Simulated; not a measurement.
# BaLiCl3 (built on the sites of a database entry of BaLiF3): cost and accuracy of phonon frequencies, part 2 of 5

Wanted: the same phonon run on BaLiCl3 (built on the sites of a database entry of BaLiF3) at several levels of theory.

DFT PBEsol, scalar-relativistic, plane waves, PAW (the session's first sound run).

So far. Step 4 (Tight relaxation): The forces vanish by symmetry and the pressure is 0.003 GPa, within the tolerances set. The cell now holds 22.01 Å³/atom.

The structure was built from a prototype and need not be the compound's stable phase.

## (5) Phonons at this level, cutoff 420 eV, task phonons by linear response

Phonons at the base level, against which the other rungs are read.

input.yaml reads:

```yaml
crystal:
  lattice:
    - [4.7920317476, 0.0, 0.0]
    - [0.0, 4.7920317476, 0.0]
    - [0.0, 0.0, 4.7920317476]
  atoms:
    - { symbol: Ba, position: [0.0, 0.0, 0.0] }
    - { symbol: Li, position: [0.5, 0.5, 0.5] }
    - { symbol: Cl, position: [0.0, 0.5, 0.5] }
    - { symbol: Cl, position: [0.5, 0.5, 0.0] }
    - { symbol: Cl, position: [0.5, 0.0, 0.5] }
kpoints:
  mp_grid: { grid: [4, 4, 4] }
hamiltonian:
  xc: pbesol
scf:
  occupations: { method: fixed }
output:
  eigenvalues: true
phonons:
  method: dfpt
  dielectric: true
  rigid_motions: translations
  raman: true
  qmesh: [2, 2, 2]
  temperatures: { t_max: 1000, t_step: 50 }
  qpath:
    path:
      - [[0.0, 0.0, 0.0], [0.0, 0.5, 0.0], [0.5, 0.5, 0.0], [0.0, 0.0, 0.0], [0.5, 0.5, 0.5], [0.0, 0.5, 0.0]]
      - [[0.5, 0.5, 0.5], [0.5, 0.5, 0.0]]
    npoints: 10
```

The run is started by

```bash
dft run input.yaml --threads 4 --pin off --max-ram 14336MiB --backend cpu --events-out ev --progress --plain --runs-dir out
```

Numbers of over 12 decimals in the logs are rounded to 6 here.

The program printed:

```text
[...]
Crystal: 5 atoms, lattice volume = 110.042 Å³
Basis set: ecut = 420 eV, 2109 PW (Γ), exchange–correlation on 72×72×72 points (8 copies of the dense FFT grid, shifted against one another)
Bands: 22, of which v1, the nominal top of the filled ones, is band 17 counted from 1 (16 counted from 0)
Symmetry: 48 space group operations
k-points: 30 of 64 (irreducible under 2 space group operations, time reversal used)
[...]
SCF iter   1: F=—  HF=-9259.192780 eV  |F-HF|=—  |Δ(HF+E_count)|=         —  Δρ=4.03e-3  dr2=2.50e-2  ethr=1.77e-3  ⟨swp⟩=5.3  Hψ=3000  notcnv=0  defer=66
[...]
SCF iter   9: F=-9259.183675 eV  HF=-9259.183675 eV  |F-HF|=9.09e-12  |Δ(HF+E_count)|=  2.00e-11  Δρ=8.03e-8  dr2=1.48e-11  ethr=1.00e-12  ⟨swp⟩=13.6  Hψ=5307  notcnv=0
SCF 1 converged in 9 iterations: F = -9259.183675 eV  dr2 = 1.48e-11
[...]
DFPT response loops at Γ: preconditioner auto → none (the input reference at scf.mixing.eps_inf says where Resta's filter doesn't serve); β = 0.50; Broyden in place of MSR1
── the response to a field inside a basis, on 6×6×6 k-points: an SCF that follows is theirs, and a resumed run solves both again ──
Bands: 18, of which v1, the nominal top of the filled ones, is band 17 counted from 1 (16 counted from 0)
k-points: 10 of 216
[...]
Eigensolver: Dense (10 Hₖ)
SCF iter   1: F=—  HF=-9259.177883 eV  |F-HF|=—  |Δ(HF+E_count)|=         —  Δρ=1.01e-4  dr2=1.84e-6  ethr=1.00e-1
[...]
SCF iter   5: F=-9259.177885 eV  HF=-9259.177885 eV  |F-HF|=3.64e-12  |Δ(HF+E_count)|=  1.86e-10  Δρ=7.66e-8  dr2=6.49e-12  ethr=1.00e-12
SCF 1 converged in 5 iterations: F = -9259.177885 eV  dr2 = 6.49e-12
[...]
NSCF: frozen V_eff on 10 k-points
[...]
DFPT response loops at q = (0, 0, -0.5) (fractional): preconditioner auto → Resta (q_TF=auto, 2.243 Å⁻¹)  ε∞=3.8 (no band partly filled); β = 1.00, the filter's whole step (`scf.mixing.beta` (0.50) is not read by the response loops at its default; to damp them type it under 1.00, their step now; it binds the ground state too); Broyden in place of MSR1
[...]
SCF converged after 9 iterations
Free energy (F): -9259.183675 eV
[...]
Internal energy: -9259.183675 eV  (E = F + TS)
E sigma→0 (E₀):  -9259.183675 eV
Fermi energy:    4.670163 eV
[...]
--- Band table (eV; the first three rows and the last of 30) ---
  k-point 0: bands = [... 13 lower, 3.6953, 4.6161, 4.6161, 4.6161, 8.8193, 8.8193, 9.8180, 10.0820, ... 1 higher]
  k-point 1: bands = [... 13 lower, 3.5174, 4.0134, 4.4006, 4.4006, 9.4799, 9.6583, 10.2668, 10.8277, ... 1 higher]
  k-point 2: bands = [... 13 lower, 3.3970, 3.3970, 4.1657, 4.1657, 10.5022, 10.5043, 10.6459, 11.9833, ... 1 higher]
  k-point 29: bands = [... 13 lower, 4.5570, 4.6702, 4.6702, 4.6702, 10.1520, 10.1520, 10.1520, 11.1508, ... 1 higher]
--- Phonons (Γ-DFPT): 4 representative perturbations + reference, on 30 of 64 k-points (Σ response iterations 13) ---
  k mesh reduced under 2 symmetry operations, with k and −k counted as one. Each operation leaves every solved perturbation unchanged. A smaller set is not considered because the run solves the response to a homogeneous field
  ASR residual: 2.145e-4 → 0.000e0 eV/Å²; symmetrization residual: 1.276e-6 eV/Å²
  ASR residual per site (eV/Å²): 1.18e-5 2.15e-4 8.91e-5 8.91e-5 8.91e-5
  Γ frequencies (cm⁻¹): 0.00 0.00 0.00 38.65 38.65 38.65 91.04 91.04 91.04 183.35 183.35 183.35 339.68 339.68 339.68
  ε∞ (high-frequency dielectric tensor):
        3.553749     0.000000    -0.000000
        0.000000     3.553749     0.000000
       -0.000000     0.000000     3.553749
  ε⁰ (static dielectric tensor: ions relaxed, cell fixed):
       50.039286     0.000000    -0.000000
        0.000000    50.039286    -0.000000
       -0.000000    -0.000000    50.039286
  ε⁰ − ε∞ (ionic part):
       46.485537     0.000000    -0.000000
        0.000000    46.485537    -0.000000
       -0.000000    -0.000000    46.485537
  softest optical mode at Γ: 38.65 cm⁻¹; the repairs (sum rule, projections) moved no ω² at Γ by more than (3.03 cm⁻¹)²
  Born effective charges Z* (e; rows j = field, columns β = displacement):
    site 0:
         2.91455    0.00000   -0.00000
        -0.00000    2.91455    0.00000
         0.00000    0.00000    2.91455
    site 1:
         1.11616    0.00000   -0.00000
         0.00000    1.11616    0.00000
        -0.00000    0.00000    1.11616
    site 2:
        -1.22868    0.00000    0.00000
         0.00000   -1.40102    0.00000
         0.00000    0.00000   -1.40102
    site 3:
        -1.40102   -0.00000    0.00000
         0.00000   -1.40102    0.00000
        -0.00000    0.00000   -1.22868
    site 4:
        -1.40102   -0.00000   -0.00000
        -0.00000   -1.22868    0.00000
        -0.00000    0.00000   -1.40102
  Z* charge neutrality: 3.585e-4 e pre-enforcement
  solved inside a basis spanned on kpoints, on 6×6×6 k-points: ε∞ is read to err by 8.3e-3, Z* by 1.1e-2 e (field_mesh: kpoints solves on kpoints); Z* is corrected for what the basis lacks
  Raman tensors (in the event stream and the table raman_tensors.tsv): an entry may err by 1.3e-3 Å², one of the second-order susceptibility by 1.1e-19 pm/V (basis, points and sum rule); their sum over the sites missed zero by 2.071e-20 Å² ahead of its enforcement
  optical modes at Γ without the LO–TO term, one row a degenerate level:
      ω (cm⁻¹)  modes    IR ((D/Å)²/amu)  static Raman (Å⁴/amu)  depolarisation
         38.65      3            10.4191                 0.0000               —
         91.04      3             0.0000                 0.0000               —
        183.35      3             3.5006                 0.0000               —
        339.68      3            13.3980                 0.0000               —
  optical modes at Γ + LO–TO along q̂ = [1.0000, 0.0000, 0.0000]:
      ω (cm⁻¹)  modes    IR ((D/Å)²/amu)  static Raman (Å⁴/amu)  depolarisation
         38.65      2             6.9461                 0.0000               —
         91.04      3             0.0000                 0.0000               —
        116.84      1             1.2517                 0.0000               —
        183.35      2             2.3337                 0.0000               —
        202.75      1             1.4109                 0.0000               —
        339.68      2             8.9320                 0.0000               —
        381.31      1             6.4433                 0.0000               —
  optical modes at Γ + LO–TO along q̂ = [0.0000, 1.0000, 0.0000]:
      ω (cm⁻¹)  modes    IR ((D/Å)²/amu)  static Raman (Å⁴/amu)  depolarisation
         38.65      2             6.9461                 0.0000               —
         91.04      3             0.0000                 0.0000               —
        116.84      1             1.2517                 0.0000               —
        183.35      2             2.3337                 0.0000               —
        202.75      1             1.4109                 0.0000               —
        339.68      2             8.9320                 0.0000               —
        381.31      1             6.4433                 0.0000               —
  optical modes at Γ + LO–TO along q̂ = [0.0000, 0.0000, 1.0000]:
      ω (cm⁻¹)  modes    IR ((D/Å)²/amu)  static Raman (Å⁴/amu)  depolarisation
         38.65      2             6.9461                 0.0000               —
         91.04      3             0.0000                 0.0000               —
        116.84      1             1.2517                 0.0000               —
        183.35      2             2.3337                 0.0000               —
        202.75      1             1.4109                 0.0000               —
        339.68      2             8.9320                 0.0000               —
        381.31      1             6.4433                 0.0000               —
--- Phonons (arbitrary-q DFPT): 4 irreducible q on the 2×2×2 mesh ---
  q = [0.0000, 0.0000, 0.0000] (star 1, of the zone-centre solve; hermiticity 4.45e-7, symmetrization 8.97e-8): -0.00 -0.00 0.00 38.65 38.65 38.65 91.04 91.04 91.04 183.35 183.35 183.35 339.68 339.68 339.68
  q = [0.0000, 0.0000, -0.5000] (star 3, 9 solved perturbations in 216 linear systems a pass and spin channel, the states on 27 of 64 k-point pairs; hermiticity 4.44e-7, symmetrization 4.56e-13): 29.55 29.55 71.69 71.69 96.50 108.81 109.62 109.62 154.85 176.92 176.92 225.70 340.16 340.16 362.78
[...]
sum rule: each row above includes the acoustic sum rule's correction from the zone centre's row sums; it moved no ω² by more than (2.90 cm⁻¹)²
  mesh force constants: q→R imaginary residual 6.22e-18; ASR residual 2.145e-4 → 0.000e0 eV/Å²; symmetrization residual 5.329e-15 eV/Å²
  interpolated dispersion: 63 rows × 15 modes
  density of states and harmonic sums: on the 14×14×14 q-mesh, interpolated from the force constants of a 2×2×2 supercell (with the dipole–dipole term)
  largest difference from the sums on the solved wave vectors: F 1.18e-1 eV, S 1.55e-4 and C_V 4.17e-5 eV/K
  zero-point energy: 0.147061 eV/cell   skipped modes (ω ≤ 0): 93, of them read as no rigid motion or as one in doubt: 90 (6.888e-1 modes/cell left out, lowest -81.95 cm⁻¹)   left out of the sums: 4.60e-2 of the cell's modes: C_V's classical limit lies that fraction below 3 k_B per atom; for a crystal, a wire or a layer, F and S can be off by more, and a phonons.interpolated_qmesh denser along its periods is the remedy for the sampling
```

The job ended after 1.9 min (4 threads of Arm Neoverse V1, shared host; peak memory 1.2 GiB).

Reading the cycles: dr2 is the Hartree energy of the density residual (eV), the measure of convergence; HF is the Harris–Foulkes estimate of the energy, which meets the free energy F at convergence.

This step gave:

```yaml
sum_rule_residual_before_enforcement: 2.15e-4 eV/Å²
miss_of_the_charge_sum_rule: 3.59e-4 e
estimated_error_of_the_dielectric_tensor: 0.008341
estimated_error_of_the_born_charges: 0.01065 e
lowest_frequency_on_the_path: -81.95 cm⁻¹
point_group: m-3m
highest_frequency_on_the_path_or_at_a_solved_wavevector: 381.3 cm⁻¹
highest_optical_mode_at_the_zone_centre_no_lo_to_term: 339.7 cm⁻¹
lowest_optical_zone_centre_mode: 38.65 cm⁻¹
mean_high_frequency_dielectric_constant: 3.554
largest_born_charge_third_of_the_trace: 2.915 e
mean_static_dielectric_constant: 50.04
top_of_the_zone_centre_spectrum_with_the_field: 381.3 cm⁻¹
lowest_mode_on_the_q_mesh_acoustic_modes_at_gamma_apart: -81.95 cm⁻¹
```

Without the LO-TO term. Patterns of degenerate modes are one choice out of their space. The modes at Γ (shares of kinetic energy by element, %):

```
mode  frequency (cm⁻¹)  symmetry  Ba %  Li %  Cl %
   1               0.0  acoustic    55     3    42
   2               0.0  acoustic    55     3    42
   3               0.0  acoustic    55     3    42
   4              38.6       T1u    45     2    53
   5              38.6       T1u    45     2    53
   6              38.6       T1u    45     2    53
   7              91.0       T2u     0     0   100
   8              91.0       T2u     0     0   100
   9              91.0       T2u     0     0   100
  10             183.3       T1u     0    18    81
  11             183.3       T1u     0    18    81
  12             183.3       T1u     0    18    81
  13             339.7       T1u     0    77    23
  14             339.7       T1u     0    77    23
  15             339.7       T1u     0    77    23
```

Displacements in mode 5 (38.6 cm⁻¹), the largest set to 1:
```
Ba1 -0.14 -0.24  0.79
Li2  0.13  0.23 -0.78
Cl3  0.16  0.30 -1.00
Cl4  0.17  0.30 -0.91
Cl5  0.17  0.27 -1.00
```

Displacements in mode 7 (91.0 cm⁻¹), the largest set to 1:
```
Ba1  0.00  0.00  0.00
Li2  0.00  0.00  0.00
Cl3  0.00 -0.18 -1.00
Cl4  0.14  0.18  0.00
Cl5 -0.14  0.00  1.00
```

Interpolated from a 2×2×2 q mesh, with the LO-TO term (at Γ the limit along the path; where Γ stands inside the path, tables give the limit on arrival). Phonon branches along the path, in cm⁻¹:

```
    point  branch 1  branch 2  branch 3  branch 4  branch 12  branch 13  branch 14  branch 15
        Γ         0         0         0        39        203        340        340        381
  halfway        26        26        57        57        208        340        340        373
        X        30        30        72        72        226        340        340        363
  halfway        12        31        45        71        230        340        353        362
        M       -73        32        54        54        247        341        363        363
  halfway        29        44        50        60        217        340        343        371
        Γ         0         0         0        39        203        340        340        381
  halfway        42        42        46        46        225        346        346        370
        R       -82       -82       -82        43        266        368        368        368
  halfway       -21        -9        41        46        238        348        358        364
        X        30        30        72        72        226        340        340        363
jump to R       -82       -82       -82        43        266        368        368        368
  halfway       -78       -23       -23        38        253        355        366        366
        M       -73        32        54        54        247        341        363        363
```

Optical modes at the zone centre, without and with the macroscopic field of the longitudinal modes; each column is sorted by frequency, so a row need not hold one and the same mode. Modes with and without the field, by row:

```
rank among optical modes  no field (cm⁻¹)  q along (1, 0, 0) (cm⁻¹)
                       1             38.6                      38.6
                       2             38.6                      38.6
                       3             38.6                        91
                       4               91                        91
                       5               91                        91
                       6               91                     116.8
                       7            183.3                     183.3
                       8            183.3                     183.3
                       9            183.3                     202.8
                      10            339.7                     339.7
                      11            339.7                     339.7
                      12            339.7                     381.3
```

High-frequency dielectric tensor:

```
3.55 0.00 0.00
0.00 3.55 0.00
0.00 0.00 3.55
```

Born charge (rows field, columns displacement) (e), principal values of the symmetric part by kind of site:

```
atom  atoms with these values    low  middle   high   mean
 Ba1                        1   2.91    2.91   2.91   2.91
 Li2                        1   1.12    1.12   1.12   1.12
 Cl3                        3  -1.40   -1.40  -1.23  -1.34
```

In full for Li2:

```
1.12 0.00 0.00
0.00 1.12 0.00
0.00 0.00 1.12
```

Transverse modes. Infrared lines, with heights relative to the strongest:

```
position (cm⁻¹)  label  relative intensity
             39    T1u                  78
             91    T2u                 0.0
            183    T1u                  26
            340    T1u                 100
```

Acoustic zeros apart, the lowest mode solved is imaginary, 82.0i cm⁻¹, so the energy falls along it.

## (6) Relaxation at the next level, cutoff 420 eV, spin none

LDA is the simplest rung. It overbinds, so a smaller cell is to be expected. The cell is relaxed at this level first, starting from the base cell; the level goes from PBEsol, PAW to LDA, PAW.

This step: DFT LDA, scalar-relativistic, plane waves, PAW.

input.yaml, the sections that differ from step 5:

```yaml
hamiltonian:
  xc: lda
output:
  forces: true
  stress: true
  eigenvalues: true
relax:
  adjacent_minimum: "off"
  f_tol: 0.001
  max_steps: 60
  cell: { stress_tol: 0.01 }
# crystal, kpoints, scf: as in step 5
# phonons: removed
```

The program printed:

```text
[...]
Crystal: 5 atoms, lattice volume = 110.042 Å³
Basis set: ecut = 420 eV, 2109 PW (Γ)
Bands: 22, of which v1, the nominal top of the filled ones, is band 17 counted from 1 (16 counted from 0)
Symmetry: 48 space group operations
[...]
k-points: 10 of 64
[...]
--- Relaxed structure (4 steps of the walk, 4 accepted, 1 SCFs on fresh bases) ---
[...]
cell:  # Å, volume = 104.5177 Å³
    - [4.710460, 0, 0]
    - [0, 4.710460, 0.0]
    - [0, 0.0, 4.710460]
  atoms:
    - { symbol: Ba, position: [0, 0, 0] }
    - { symbol: Li, position: [0.5, 0.5, 0.5] }
    - { symbol: Cl, position: [0, 0.5, 0.5] }
    - { symbol: Cl, position: [0.5, 0.5, 0] }
    - { symbol: Cl, position: [0.5, 0, 0.5] }
[key lines of the parts left out:]
SCF converged after 5 iterations
Free energy (F): -9124.836047 eV
Fermi energy:    5.088494 eV
P = ⅓ Tr σ = -0.0004 GPa (-0.004 kbar)
```

Wall time 3.4 s (4 threads); peak memory 0.39 GiB; 10 s of CPU time.

The steps of the relaxation:

```
step  energy less that of the first step (eV)  largest force component (eV/Å)  pressure (GPa)  volume (Å³)
   1                                   0.0000                          0.0000           -2.09       110.04
   2                                  -0.0377                          0.0000           -0.17       104.90
   3                                  -0.0379                          0.0000            0.02       104.48
   4                                  -0.0380                          0.0000            0.00       104.52
  5*                                  -0.0379                          0.0000            0.00       104.52
```

Relaxation steps marked * repeat the geometry before them on a plane-wave basis chosen anew for their cell, so energy and pressure can jump there.

The run keeps the 48 symmetry operations that it works with, so distortions that break them were not tested.

```
conventional cell, symmetrised  before  after  change
                         a (Å)   4.792  4.710  -1.7 %
                         b (Å)   4.792  4.710  -1.7 %
                         c (Å)   4.792  4.710  -1.7 %
              volume (Å³/atom)   22.01  20.90  -5.0 %
```

Final coordinates:

```xyz
5
Lattice="4.7105 0.0000 0.0000 0.0000 4.7105 0.0000 0.0000 0.0000 4.7105" Properties=species:S:1:pos:R:3 pbc="T T T"
Ba    0.0000    0.0000    0.0000
Li    2.3552    2.3552    2.3552
Cl    0.0000    2.3552    2.3552
Cl    2.3552    2.3552    0.0000
Cl    2.3552    0.0000    2.3552
```

Numbers from this step:

```
pressure           : -3.62e-4 GPa
gap on the k-mesh  : 4.009 eV
volume per atom    : 20.90 Å³
direct gap on mesh : 4.057 eV
```

The volume is 20.90 Å³/atom, -5.0 % against the base level.

The cell shrank by 5.0 % in volume.

(Continued in part 3 of 5.)

[Logs are printed without paths, hosts, clocks, repeated set-up lines and the standing remarks that a program may print on its own settings, such as how far it seeks lower states.]

[Hosts, paths, dates, database ids (printed as entryN), source tags and the programs' standing remarks are cut or masked in the printed files.]
